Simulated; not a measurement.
### 1T-CaBr2 bilayer (AA) in a perpendicular field

The cell holds 6 atoms: 4 Br and 2 Ca. Its edges and angles: a = 4.234 Å, b = 4.234 Å, c = 27.472 Å, α = 90.0°, β = 90.0°, γ = 120.0°. Regions: layer 1: 1T-CaBr2, 3 atoms (2 Br and 1 Ca); layer 2: 1T-CaBr2, 3 atoms (2 Br and 1 Ca). Vacuum lies along c.

```yaml
method: plane-wave DFT, r2SCAN-D4, built-in PAW (and 2 further levels or steps)
program: unnamed code
settings_of_one_run: cutoff 500 eV, 12×12×1 k-mesh, smearing width 0.05 eV, 2 layers, stack 1T-CaBr2 bilayer (AA), PAW set soft 2
cost: 11 runs, 8.8 min in all on 4 threads of Arm Neoverse V1, shared host (the runs of this entry)
notes: The program’s warnings: xc potential rough in thin density. Semilocal functionals give gaps that are too small, and excitons are not included. Spin-orbit coupling is left out.
gap_without_field: 5.33 eV
ionisation_energy_upper_face: 7.81 eV
electron_affinity_upper_face: 2.48 eV
equivalent_conductor_thickness_atoms_held: 8.20 Å
equivalent_conductor_thickness_atoms_relaxed: 9.22 Å
```

The induced dipole equals that of a perfect conductor 8.20 Å thick, while the outer atoms lie 9.47 Å apart; an out-of-plane ε follows only once a thickness t is chosen, by 1 − 1/ε = 8.20 Å / t. The gap goes from 5.33 eV to 4.94 eV at -0.25 V/Å. In a field the lowest empty level of a wide-gap layer can be a state in the vacuum, whose place depends on the cell.

[Logs are printed without paths, hosts, clocks, repeated set-up lines and the standing remarks that a program may print on its own settings, such as how far it seeks lower states.]

[Hosts, paths, dates, database ids (printed as entryN), source tags and the programs' standing remarks are cut or masked in the printed files.]

[Maps of the electrostatic potential energy from the program leave out the sawtooth potential of an applied field or a dipole correction, so their vacuum need not be flat; planar profiles and work functions include it.]
